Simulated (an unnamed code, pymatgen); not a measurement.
## From a powder pattern to the unit cell

The list is the powder pattern of one crystalline phase, taken with Cu Kα (mean) X-rays, λ = 1.54184 Å. Its formula is BiP. Its calculated density is 7.96 g/cm³.

The pattern is calculated, not measured: kinematic powder X-ray diffraction, neutral independent atoms without anomalous dispersion, Lorentz-polarisation factor of an unpolarised beam without monochromator (pymatgen; isotropic B of 0.74 Å² (Bi) and 1.57 Å² (P)). Listed are lines of intensity 2 or more between 0° and 70°.

```tsv
2θ (°)	d (Å)	I
26.388	3.3775	100.0
30.563	2.9250	95.0
43.769	2.0683	68.4
51.834	1.7638	48.0
54.324	1.6887	23.2
63.623	1.4625	10.4
```

Q: What are the crystal system, the lattice parameters and the possible space groups?

Take 1/d² = (2 sin θ/λ)² for each line. The values are whole multiples N of one number, 0.029221 Å⁻², so the metric is cubic with N = h² + k² + l².

```
2θ (°)  1/d² (Å⁻²)   N  hkl  a = d√N (Å)
26.388     0.08766   3  111       5.8501
30.563     0.11688   4  200       5.8500
43.769     0.23377   8  220       5.8499
51.834     0.32143  11  311       5.8500
54.324     0.35065  12  222       5.8499
63.623     0.46753  16  400       5.8500
```

Cell: a = 5.8500 Å; volume 200.2 Å³.

All indices obey h, k, l all odd or all even, so the lattice is face-centred (F). The space group sets no further condition on zones or rows. Absences alone leave F23, Fm-3, F432, F-43m and Fm-3m; intensities must choose among them.

Z = ρV/(1.6605 M) = 7.96 × 200.2/(1.6605 × 239.95) = 4.00, so Z = 4.

Structure used (BiP, Fm-3m (no. 225)):

| site | atom | x | y | z |
| --- | --- | --- | --- | --- |
| 4b | Bi | 1/2 | 0 | 0 |
| 4a | P | 0 | 0 | 0 |

A made-up structure: cell and coordinates come from a PBE relaxation of a made-up starting structure.

Run times and hardware (BiP), all on 4 threads of Intel Xeon Platinum 8488C (Sapphire Rapids), shared host:

| program | run | level | atoms | k-mesh | cutoff | wall time |
| --- | --- | --- | --- | --- | --- | --- |
| pymatgen | X-ray powder pattern | – | – | – | – | 1.3 s |
| unnamed code | cell relaxation | PBE | 2 | 8×8×8 | 420 eV | 1.2 s |

[Logs are printed without paths, hosts, clocks, repeated set-up lines and the standing remarks that a program may print on its own settings, such as how far it seeks lower states.]

[A formula made up here can match a known compound.]
